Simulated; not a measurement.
# 1 ML Co on Au(001), 3 substrate layers: which magnetic order is lowest

Does 1 ML Co on Au(001), 3 substrate layers prefer parallel or opposed moments?

Calculated with an electronic-structure code; PBE; plane-wave spin-polarised DFT, collinear, PAW, relaxation of atoms; PAW set soft_1.

In doubt: warnings of the run leave room for a lower electronic state (steps 2, 3), so energies may not be the lowest and differences between runs may mislead.

## Step 1: Set-up

The cell holds 4 atoms: 3 Au and 1 Co. Cell: a = 2.878 Å, b = 2.878 Å, c = 19.828 Å, α = 90.0°, β = 90.0°, γ = 90.0°. pseudomorphic film on the measured substrate lattice, hard-sphere layer spacings, unrelaxed, 14 A of vacuum. Vacuum lies along c.

## Step 2: Coarse relaxation

The atoms that the input leaves free are moved downhill until their forces fall under the threshold; the cell stays fixed.

input.yaml

```yaml
crystal:
  lattice:
    - [2.877925, 0.0, 0.0]
    - [0.0, 2.877925, 0.0]
    - [0.0, 0.0, 19.827639]
  atoms:
    - { symbol: Au, position: [0.0, 0.0, 0.353043] }
    - { symbol: Au, position: [0.5, 0.5, 0.455677] }
    - { symbol: Au, position: [0.0, 0.0, 0.558312] }
    - { symbol: Co, position: [0.5, 0.5, 0.646957], spin: 2.0 }
magnetization:
  spin_polarized: true
kpoints:
  mp_grid: { grid: [10, 10, 1] }
hamiltonian:
  xc: pbe
  pseudopotentials: { kind: paw, paw: { folder: soft_1 } }
scf:
  occupations: { method: fermi_dirac, width: 0.1 }
  lower_state_search: "off"
relax:
  adjacent_minimum: "off"
  f_tol: 0.05
  max_steps: 40
```

On the command line:

```console
$ dft run input.yaml --threads 4 --pin off --max-ram 8192MiB --backend cpu --events-out ev --progress --plain --runs-dir out
```

Numbers of over 12 decimals in the logs are rounded to 6 here.

The program printed:

```text
Engine: dft, aarch64-unknown-linux-gnu
Pseudopotentials: kind: paw
Pseudopotential: Au, paw, valence charge 19, recommended cutoff 420 eV (normal), soft_1/Au.paw
Pseudopotential: Co, paw, valence charge 17, recommended cutoff 420 eV (normal), soft_1/Co.paw
Functional definition: PBE
  parameter kappa = 0.804
  parameter beta = 0.066725
  exchange = pbe_x(kappa = kappa, mu = beta*pi^2/3)
  correlation = pbe_c(beta = beta)
Crystal: 4 atoms, lattice volume = 164.221 Å³
Basis set: ecut = 420 eV, 3199 PW (Γ), exchange–correlation on 40×40×270 points (8 copies of the dense FFT grid, shifted against one another)
Bands: 46, of which v1, the nominal top of the filled ones, is band 37 counted from 1 (36 counted from 0)
Symmetry: 8 space group operations
Space group: P4mm (ITA 99), of the structure as read, at distance tolerance 5.5e-5 Å
Magnetic group: BNS 99.163 (UNI 823), of the structure as read, at distance tolerance 5.5e-5 Å
k-points: 21 of 100
Non-local potential: Au, projectors of the file, l = 0: 3, l = 1: 2, l = 2: 2, l = 3: 1
Non-local potential: Co, projectors of the file, l = 0: 3, l = 1: 2, l = 2: 3, l = 3: 1
PAW form: soft (Blöchl's): semilocal exchange-correlation on the pseudo side does not see the compensation charge
PAW one-centre angular grid: Au, 590 points (default); XC on 64 Gauss nodes
PAW one-centre angular grid: Co, 590 points (default); XC on 64 Gauss nodes
Initial density: superposition of atomic densities (neutral atoms: chi_scale 0, normalization atom)
Starting moments: Σ|m| = 2 μB on 1 of 4 sites
Initial wavefunctions: pseudopotential atomic-orbital guess
Functional: x = pbe(κ = 0.804, μ = 0.219515), c = pbe(β = 0.066725)
SCF iter   1: F=—  HF=-44583.635582 eV  |F-HF|=—  |Δ(HF+E_count)|=         —  Δρ=1.59e-1 (↑4.97e-2 ↓1.59e-1)  dr2=1.58e2  dr2_m=5.65e0  M=0.122 μB ∫|m|=0.249 μB  β_m=0.30  ethr=3.10e-3  ⟨swp⟩=8.3  Hψ=8380  notcnv=0  defer=8
preconditioner: auto → LDOS  [metal: Δε(μ)=0.017 eV  Ē_g=8.131 eV  σ=0.100 eV  W_gap=0.04  n_scr=42 (ndim 8)  ℏωp=18.8 eV  f_vac=0.543  D(μ)=4.85/eV (n_scr^D=34)]
spin=Collinear: LDOS preconditioning applied to the charge; magnetization (m = ρ↑ − ρ↓) channel mixes plain (no charge-response kernel on spin).
SCF iter   2: F=—  HF=-44579.973361 eV  |F-HF|=—  |Δ(HF+E_count)|=    3.66e0  Δρ=1.09e-1 (↑4.03e-2 ↓1.09e-1)  dr2=3.23e1  dr2_m=1.94e0  M=2.451 μB ∫|m|=2.558 μB  β_m=1.00  ethr=3.10e-3  ⟨swp⟩=3.1  Hψ=4465  notcnv=0  defer=75
SCF iter   3: F=—  HF=-44577.219589 eV  |F-HF|=—  |Δ(HF+E_count)|=    2.75e0  Δρ=2.68e-2 (↑1.47e-2 ↓2.68e-2)  dr2=2.22e0  dr2_m=5.35e-1  M=1.736 μB ∫|m|=1.917 μB  β_m=0.30  ethr=3.10e-3  ⟨swp⟩=3.0  Hψ=4260  notcnv=0  defer=48
SCF iter   4: F=—  HF=-44577.329118 eV  |F-HF|=—  |Δ(HF+E_count)|=   1.10e-1  Δρ=1.06e-2 (↑6.93e-3 ↓1.06e-2)  dr2=2.40e-1  dr2_m=9.16e-2  M=1.883 μB ∫|m|=2.049 μB  β_m=1.00  ethr=3.00e-3  ⟨swp⟩=1.4  Hψ=2301  notcnv=0  defer=56
SCF iter   5: F=—  HF=-44577.509732 eV  |F-HF|=—  |Δ(HF+E_count)|=   1.81e-1  Δρ=4.23e-3 (↑3.33e-3 ↓4.23e-3)  dr2=4.65e-2  dr2_m=1.77e-2  M=1.934 μB ∫|m|=2.125 μB  β_m=1.00  ethr=3.24e-4  ⟨swp⟩=2.0  Hψ=3599  notcnv=0  defer=74
SCF iter   6: F=—  HF=-44577.522272 eV  |F-HF|=—  |Δ(HF+E_count)|=   1.25e-2  Δρ=2.43e-3 (↑5.65e-4 ↓2.43e-3)  dr2=2.36e-2  dr2_m=1.68e-3  M=1.948 μB ∫|m|=2.156 μB  β_m=1.00  ethr=6.28e-5  ⟨swp⟩=2.4  Hψ=2930  notcnv=0  defer=73
SCF iter   7: F=—  HF=-44577.541484 eV  |F-HF|=—  |Δ(HF+E_count)|=   1.92e-2  Δρ=4.54e-4 (↑3.67e-4 ↓4.54e-4)  dr2=1.32e-3  dr2_m=4.31e-5  M=1.935 μB ∫|m|=2.152 μB  β_m=0.30  ethr=3.19e-5  ⟨swp⟩=1.7  Hψ=2143  notcnv=0  defer=73
Mixer restart at iter 7: flushing history
spin-set hold released at iteration 7 (site moments contracting): the magnetisation degrees of freedom join the quasi-Newton model from the next iteration; the mixer history was flushed
[...]
SCF iter  38: F=—  HF=-44577.574328 eV  |F-HF|=—  |Δ(HF+E_count)|=   2.95e-4  Δρ=3.25e-4 (↑2.15e-5 ↓3.25e-4)  dr2=1.04e-4  dr2_m=3.90e-5  M=1.960 μB ∫|m|=2.201 μB  ethr=2.62e-8  ⟨swp⟩=1.1  Hψ=5740  notcnv=0
Mixer restart at iter 38: flushing history
iteration 38: the SCF's residuals had fallen too slowly under its mixing. It goes on by minimising its free energy, and can end on another state than longer mixing would; under `scf.algorithm: density_mixing` no SCF does so, but by `scf.convergence.dm_fallback`
SCF iter  39: F=—  HF=-44577.577700 eV  |F-HF|=—  |Δ(HF+E_count)|=   3.37e-3  Δρ=2.73e-4 (↑2.39e-4 ↓2.73e-4)  dr2=7.40e-4  dr2_m=2.63e-5  M=1.974 μB ∫|m|=2.189 μB  ethr=2.62e-8  ⟨swp⟩=1.0  Hψ=10053  notcnv=0
SCF iter  40: F=—  HF=-44577.578198 eV  |F-HF|=—  |Δ(HF+E_count)|=   4.98e-4  Δρ=1.81e-4 (↑9.34e-5 ↓1.81e-4)  dr2=1.67e-4  dr2_m=4.04e-6  M=1.974 μB ∫|m|=2.180 μB  ethr=2.62e-8  ⟨swp⟩=1.3  Hψ=6216  notcnv=0
SCF iter  41: F=-44577.578176 eV  HF=-44577.578182 eV  |F-HF|=6.72e-6  |Δ(HF+E_count)|=   1.55e-5  Δρ=3.63e-5 (↑2.10e-5 ↓3.63e-5)  dr2=8.18e-6  dr2_m=2.03e-7  M=1.976 μB ∫|m|=2.182 μB  ethr=2.62e-8  ⟨swp⟩=2.4  Hψ=6224  notcnv=0
SCF iter  42: F=-44577.578176 eV  HF=-44577.578182 eV  |F-HF|=6.75e-6  |Δ(HF+E_count)|=  8.73e-11  Δρ=3.63e-5 (↑2.11e-5 ↓3.63e-5)  dr2=8.21e-6  dr2_m=2.03e-7  M=1.976 μB ∫|m|=2.182 μB  ethr=1.11e-8  ⟨swp⟩=2.0  Hψ=6364  notcnv=0
SCF 1 converged in 42 iterations: F = -44577.578176 eV  dr2 = 8.21e-6
[...]
relax step   1: F+E_penalty+E_count = -44577.57817574 eV  Δ(F+E_penalty+E_count) = +0.000e0 eV  max|allowed force component| = 8.366e-1 eV/Å  Δτ_max = 0.0000 Å  (42 SCF iters, dr2 threshold 6.25e-5 eV, accepted)
[...]
relax step   2: F+E_penalty+E_count = -44577.63731709 eV  Δ(F+E_penalty+E_count) = -5.914e-2 eV  max|allowed force component| = 2.356e-1 eV/Å  Δτ_max = 0.1952 Å  (8 SCF iters, dr2 threshold 4.37e-5 eV, accepted)
[...]
relax step   4: F+E_penalty+E_count = -44577.64864232 eV  Δ(F+E_penalty+E_count) = +3.122e-8 eV  max|allowed force component| = 1.766e-2 eV/Å  Δτ_max = 0.0000 Å  (2 SCF iters, accepted)
NSCF: frozen V_eff on 21 k-points
[...]
SCF converged after 2 iterations
Magnetization: 1.9565 μB (37.9783 up, 36.0217 down)
Absolute magnetization: 2.1863 μB (∫|ρ↑−ρ↓|, with the PAW one-centre terms)
Spin contamination: 0.1415 ħ² per cell (⟨S²⟩ above its minimum at these occupations)
Per-site moments (μB) at R_I (Å): [(-0.00359901, 1.1871440625), (-0.00712699, 1.1871440625), (0.037736, 1.093378), (1.986104, 1.093378)]
Free energy (F): -44577.648642 eV
Harris-Foulkes:  -44577.648642 eV  (|F-HF|=4.55e-9)
Internal energy: -44577.526815 eV  (E = F + TS)
E sigma→0 (E₀):  -44577.587729 eV
Entropy (-TS):   -0.121828 eV (-30.457 meV/atom)
Fermi energy:    4.790731 eV
--- Per-component energies (eV) ---
  E_band       = -1986.775983
  E_kinetic    = 2020.155447
  E_local      = -80460.476829  (includes V_loc(G=0)·N_el)
  E_nonlocal   = 734.651264
  E_hartree    = 39184.081256
  E_xc         = -733.153717
  E_vxc        = -896.209896  (∫ρ·V_xc dr)
  E_paw        = -30772.096414  (= ΣΔE_a)
  E_vpaw       = -1753.065342  (= ΣTr[D̂ρ^β])
  E_aug_tail   = 0.004882  (compensation charges beyond the density's cutoff)
  E_ewald      = 25449.307296
  E_smearing   = -0.121828  (= −TS)
  E_closure    = 0.000000  (closes the sum)
  Σ components = -44577.648642   (vs F -44577.648642, Δ=0.00e0)
--- Forces (eV/Å), atoms counted from 1 ---
  atom   1  Au    -0.00000000     0.00000000     0.00279329
  atom   2  Au     0.00000000     0.00000000    -0.01762868
  atom   3  Au     0.00000000     0.00000000     0.01554547
  atom   4  Co    -0.00000000     0.00000000    -0.00057880
  max |Σ_I F_I| component: 1.31e-4 eV/Å
--- Band table (eV; the first three rows and the last of 42) ---
  k-point 0 ↑: bands = [... 33 lower, 2.7261, 2.7261, 2.9461, 3.0536, 3.3405, 3.3405, 4.4777, 6.2397, ... 5 higher]
  k-point 1 ↑: bands = [... 33 lower, 2.6565, 2.7512, 2.8528, 3.0513, 3.1958, 3.3614, 4.8456, 6.7006, ... 5 higher]
  k-point 2 ↑: bands = [... 33 lower, 2.5973, 2.7774, 2.7847, 3.0594, 3.3370, 3.3903, 5.6016, 7.7639, ... 5 higher]
  k-point 20 ↓: bands = [... 33 lower, 4.0905, 5.3824, 5.3901, 6.9787, 6.9787, 9.2530, 9.2530, 10.0735, ... 5 higher]
--- Relaxed structure (4 steps of the walk, 4 accepted, 0 SCFs on fresh bases) ---
  F+E_penalty+E_count = -44577.64864232 eV   max|allowed force component| = 1.766e-2 eV/Å
  atoms:
    - { symbol: Au, position: [0, 0.0, 0.346322] }
    - { symbol: Au, position: [0.500000, 0.500000, 0.454028] }
    - { symbol: Au, position: [0, 0.0, 0.563991] }
    - { symbol: Co, position: [0.500000, 0.500000, 0.649648] }
```

The job ended after 66 s (4 threads of Arm Neoverse V2, shared host; peak memory 0.96 GiB).

Relaxation path:

| step | energy less that of the first step (eV) | largest force component (eV/Å) |
| --- | --- | --- |
| 1 | 0.0000 | 0.8366 |
| 2 | -0.0591 | 0.2356 |
| 3 | -0.0705 | 0.0177 |
| 4 | -0.0705 | 0.0177 |

The run keeps the 8 symmetry operations that it works with, so distortions that break them were not tested.

The atoms that moved most (Å):

| atom | dx | dy | dz | length |
| --- | --- | --- | --- | --- |
| Au1 | 0.000 | 0.000 | -0.133 | 0.133 |
| Au3 | 0.000 | 0.000 | 0.113 | 0.113 |
| Co4 | 0.000 | 0.000 | 0.053 | 0.053 |
| Au2 | 0.000 | 0.000 | -0.033 | 0.033 |

The relaxed structure:

```xyz
4
Lattice="2.8779 0.0000 0.0000 0.0000 2.8779 0.0000 0.0000 0.0000 19.8276" Properties=species:S:1:pos:R:3
Au    0.0000    0.0000    6.8668
Au    1.4390    1.4390    9.0023
Au    0.0000    0.0000   11.1826
Co    1.4390    1.4390   12.8810
```

The relaxation ends 18 meV an atom lower, with a largest force component of 0.018 eV/Å.

## Step 3: Relaxation

The relaxation goes on from the geometry reached so far.

input.yaml, the sections that differ from step 2:

```yaml
crystal:
  lattice:
    - [2.877925, 0.0, 0.0]
    - [0.0, 2.877925, 0.0]
    - [0.0, 0.0, 19.827639]
  atoms:
    - { symbol: Au, position: [0.0, 0.0, 0.34632225] }
    - { symbol: Au, position: [0.5, 0.5, 0.45402766] }
    - { symbol: Au, position: [0.0, 0.0, 0.56399074] }
    - { symbol: Co, position: [0.5, 0.5, 0.64964835], spin: 2.0 }
kpoints:
  mp_grid: { grid: [16, 16, 1] }
relax:
  adjacent_minimum: "off"
  f_tol: 0.01
  max_steps: 60
# magnetization, hamiltonian, scf: as in step 2
```

The program printed:

```text
[...]
Crystal: 4 atoms, lattice volume = 164.221 Å³
Basis set: ecut = 420 eV, 3199 PW (Γ), exchange–correlation on 40×40×270 points (8 copies of the dense FFT grid, shifted against one another)
Bands: 46, of which v1, the nominal top of the filled ones, is band 37 counted from 1 (36 counted from 0)
Symmetry: 8 space group operations
[...]
k-points: 45 of 256
[...]
Starting moments: Σ|m| = 2 μB on 1 of 4 sites
[...]
SCF iter   1: F=—  HF=-44583.603882 eV  |F-HF|=—  |Δ(HF+E_count)|=         —  Δρ=1.59e-1 (↑4.95e-2 ↓1.59e-1)  dr2=1.56e2  dr2_m=5.63e0  M=0.104 μB ∫|m|=0.248 μB  β_m=0.30  ethr=3.10e-3  ⟨swp⟩=8.0  Hψ=17834  notcnv=0  defer=39
[...]
SCF iter  19: F=-44577.648892 eV  HF=-44577.648892 eV  |F-HF|=8.22e-7  |Δ(HF+E_count)|=   1.21e-5  Δρ=3.19e-5 (↑9.58e-6 ↓3.19e-5)  dr2=2.02e-6  dr2_m=2.97e-7  M=1.933 μB ∫|m|=2.210 μB  ethr=2.21e-9  ⟨swp⟩=2.9  Hψ=15889  notcnv=0
SCF 1 converged in 19 iterations: F = -44577.648892 eV  dr2 = 2.02e-6
[...]
relax step   1: F+E_penalty+E_count = -44577.64889164 eV  Δ(F+E_penalty+E_count) = +0.000e0 eV  max|allowed force component| = 3.887e-2 eV/Å  Δτ_max = 0.0000 Å  (19 SCF iters, dr2 threshold 2.50e-6 eV, accepted)
[...]
relax step   2: F+E_penalty+E_count = -44577.64888349 eV  Δ(F+E_penalty+E_count) = +8.152e-6 eV  max|allowed force component| = 3.432e-2 eV/Å  Δτ_max = 0.0072 Å  (12 SCF iters, rejected (line search))
[...]
relax step   4: F+E_penalty+E_count = -44577.65017262 eV  Δ(F+E_penalty+E_count) = +8.106e-6 eV  max|allowed force component| = 2.435e-2 eV/Å  Δτ_max = 0.0052 Å  (7 SCF iters, rejected (line search))
[...]
relax step   5: F+E_penalty+E_count = -44577.65021880 eV  Δ(F+E_penalty+E_count) = -3.808e-5 eV  max|allowed force component| = 4.179e-4 eV/Å  Δτ_max = 0.0023 Å  (7 SCF iters, accepted)
NSCF: frozen V_eff on 45 k-points
[...]
SCF converged after 7 iterations
Magnetization: 1.9546 μB (37.9773 up, 36.0227 down)
Absolute magnetization: 2.1927 μB (∫|ρ↑−ρ↓|, with the PAW one-centre terms)
[...]
Per-site moments (μB) at R_I (Å): [(-0.00440111, 1.1871440625), (-0.00820831, 1.1871440625), (0.039159, 1.093481), (1.987566, 1.093481)]
Free energy (F): -44577.650219 eV
[...]
Internal energy: -44577.527616 eV  (E = F + TS)
E sigma→0 (E₀):  -44577.588918 eV
Entropy (-TS):   -0.122602 eV (-30.651 meV/atom)
Fermi energy:    4.775847 eV
[...]
--- Forces (eV/Å), atoms counted from 1 ---
  atom   1  Au     0.00000000     0.00000000    -0.00030036
  atom   2  Au    -0.00000000     0.00000000    -0.00014202
  atom   3  Au    -0.00000000     0.00000000     0.00006722
  atom   4  Co    -0.00000000     0.00000000     0.00043211
  max |Σ_I F_I| component: 5.70e-5 eV/Å
--- Band table (eV; the first three rows and the last of 90) ---
  k-point 0 ↑: bands = [... 33 lower, 2.7404, 2.7404, 2.9603, 3.0446, 3.3299, 3.3299, 4.4828, 6.2391, ... 5 higher]
  k-point 1 ↑: bands = [... 33 lower, 2.6543, 2.7560, 2.9275, 3.0378, 3.2630, 3.3395, 4.6406, 6.4296, ... 5 higher]
  k-point 2 ↑: bands = [... 33 lower, 2.7253, 2.7608, 2.8227, 3.0489, 3.1425, 3.3579, 5.0172, 6.9309, ... 5 higher]
  k-point 44 ↓: bands = [... 33 lower, 4.0778, 5.3707, 5.3799, 6.9782, 6.9782, 9.2553, 9.2553, 10.0708, ... 5 higher]
--- Relaxed structure (5 steps of the walk, 3 accepted, 0 SCFs on fresh bases) ---
  F+E_penalty+E_count = -44577.65021880 eV   max|allowed force component| = 4.179e-4 eV/Å
  atoms:
    - { symbol: Au, position: [0, 0.0, 0.346426] }
    - { symbol: Au, position: [0.500000, 0.500000, 0.453914] }
    - { symbol: Au, position: [0, 0.0, 0.563986] }
    - { symbol: Co, position: [0.500000, 0.500000, 0.649663] }
```

Run time: 3 min. Hardware: 4 threads; peak memory 1.7 GiB; 12 min of CPU time.

The steps of the relaxation:

| step | energy less that of the first step (eV) | largest force component (eV/Å) |
| --- | --- | --- |
| 1 | 0.0000 | 0.0389 |
| 2 | 0.0000 | 0.0343 |
| 3 | -0.0013 | 0.0210 |
| 4 | -0.0013 | 0.0243 |
| 5 | -0.0013 | 0.0004 |

Relaxation steps 2, 4 were tried and not accepted.

The run keeps the 8 symmetry operations that it works with, so distortions that break them were not tested.

The relaxation ends 0.3 meV an atom lower, with a largest force component of 4.2e-4 eV/Å.

## Step 4: Run 1 (ferro +)

The first start has every moment pointing the same way.

input.yaml, the sections that differ from step 3:

```yaml
crystal:
  lattice:
    - [2.877925, 0.0, 0.0]
    - [0.0, 2.877925, 0.0]
    - [0.0, 0.0, 19.827639]
  atoms:
    - { symbol: Au, position: [0.0, 0.0, 0.34642565] }
    - { symbol: Au, position: [0.5, 0.5, 0.45391379] }
    - { symbol: Au, position: [0.0, 0.0, 0.56398618] }
    - { symbol: Co, position: [0.5, 0.5, 0.64966338], spin: 2.0 }
scf:
  occupations: { method: fermi_dirac, width: 0.1 }
checkpoint:
  write: ground.run
  compress: false
  write_wavefunctions: false
  write_every: 100000
# magnetization, kpoints, hamiltonian: as in step 3
# relax: removed
```

The program printed:

```text
[...]
Crystal: 4 atoms, lattice volume = 164.221 Å³
Basis set: ecut = 420 eV, 3199 PW (Γ)
Bands: 46, of which v1, the nominal top of the filled ones, is band 37 counted from 1 (36 counted from 0)
Symmetry: 8 space group operations
[...]
k-points: 45 of 256
[...]
Starting moments: Σ|m| = 2 μB on 1 of 4 sites
[...]
SCF iter   1: F=—  HF=-44577.536604 eV  |F-HF|=—  |Δ(HF+E_count)|=         —  Δρ=3.40e-2 (↑3.10e-2 ↓3.40e-2)  dr2=1.46e1  dr2_m=1.66e-2  M=1.822 μB ∫|m|=1.962 μB  β_m=0.30  ethr=3.10e-3  ⟨swp⟩=8.0  Hψ=17824  notcnv=0  defer=39
[...]
SCF iter  35: F=-44577.650222 eV  HF=-44577.650222 eV  |F-HF|=1.90e-8  |Δ(HF+E_count)|=   1.81e-8  Δρ=2.59e-6 (↑9.74e-7 ↓2.59e-6)  dr2=2.26e-8  dr2_m=1.46e-9  M=1.955 μB ∫|m|=2.191 μB  ethr=2.69e-11  ⟨swp⟩=1.0  Hψ=10790  notcnv=0
SCF 1 converged in 35 iterations: F = -44577.650222 eV  dr2 = 2.26e-8
[...]
Symmetry: 2 space group operations
k-points: 81 of 256 (time reversal used)
[...]
SCF iter   6: F=-44577.650316 eV  HF=-44577.650316 eV  |F-HF|=3.17e-9  |Δ(HF+E_count)|=   2.27e-8  Δρ=8.89e-7 (↑3.63e-7 ↓8.89e-7)  dr2=3.58e-9  dr2_m=2.02e-10  M=1.954 μB ∫|m|=2.193 μB  ethr=7.81e-11  ⟨swp⟩=1.0  Hψ=20630  notcnv=0
an SCF along what the orbitals of the run's state read of its open shells (or to have them read: on a GPU, or by another smearing), with 6 of the crystal's symmetry operations given up (81 k-points in place of 45), reached no lower state that the run goes on to. This is no proof of a minimum
at 13 of the mixer's solves, the last at iteration 28, it left a direction of its history that read negative out of its fit and stepped the other way along it
SCF converged after 35 iterations
Magnetization: 1.9546 μB (37.9773 up, 36.0227 down)
Absolute magnetization: 2.1927 μB (∫|ρ↑−ρ↓|, with the PAW one-centre terms)
[...]
Per-site moments (μB) at R_I (Å): [(-0.00440037, 1.1871440625), (-0.00820756, 1.1871440625), (0.039160, 1.093480), (1.987545, 1.093480)]
Free energy (F): -44577.650222 eV
[...]
Internal energy: -44577.527635 eV  (E = F + TS)
E sigma→0 (E₀):  -44577.588929 eV
Entropy (-TS):   -0.122587 eV (-30.647 meV/atom)
Fermi energy:    4.775886 eV
[...]
```

Wall time 3.3 min (4 threads); peak memory 2.7 GiB.

In the SCF lines HF is the Harris–Foulkes energy and dr2 the Hartree energy of the density residual, in eV; the loop may stop once dr2 is under the threshold and the program's other checks hold. Hψ counts applications of the Hamiltonian.

Site moment by atom:

| atom | site moment (μB) |
| --- | --- |
| Au1 | 0.00 |
| Au2 | -0.01 |
| Au3 | 0.04 |
| Co4 | 1.99 |

The run ends ferromagnetic, with moments up to 1.99 μB.

(Part 1 of 2 ends here.)

[Logs and program files are shortened in this print: banners, set-up blocks, solver, clock and traceback lines can be left out without a mark of their own.]

[Logs are printed without paths, hosts, clocks, repeated set-up lines and the standing remarks that a program may print on its own settings, such as how far it seeks lower states.]

[Hosts, paths, dates, database ids (printed as entryN), source tags and the programs' standing remarks are cut or masked in the printed files.]

[Where a cell is said to come from a database of computed structures, the database is the Materials Project.]
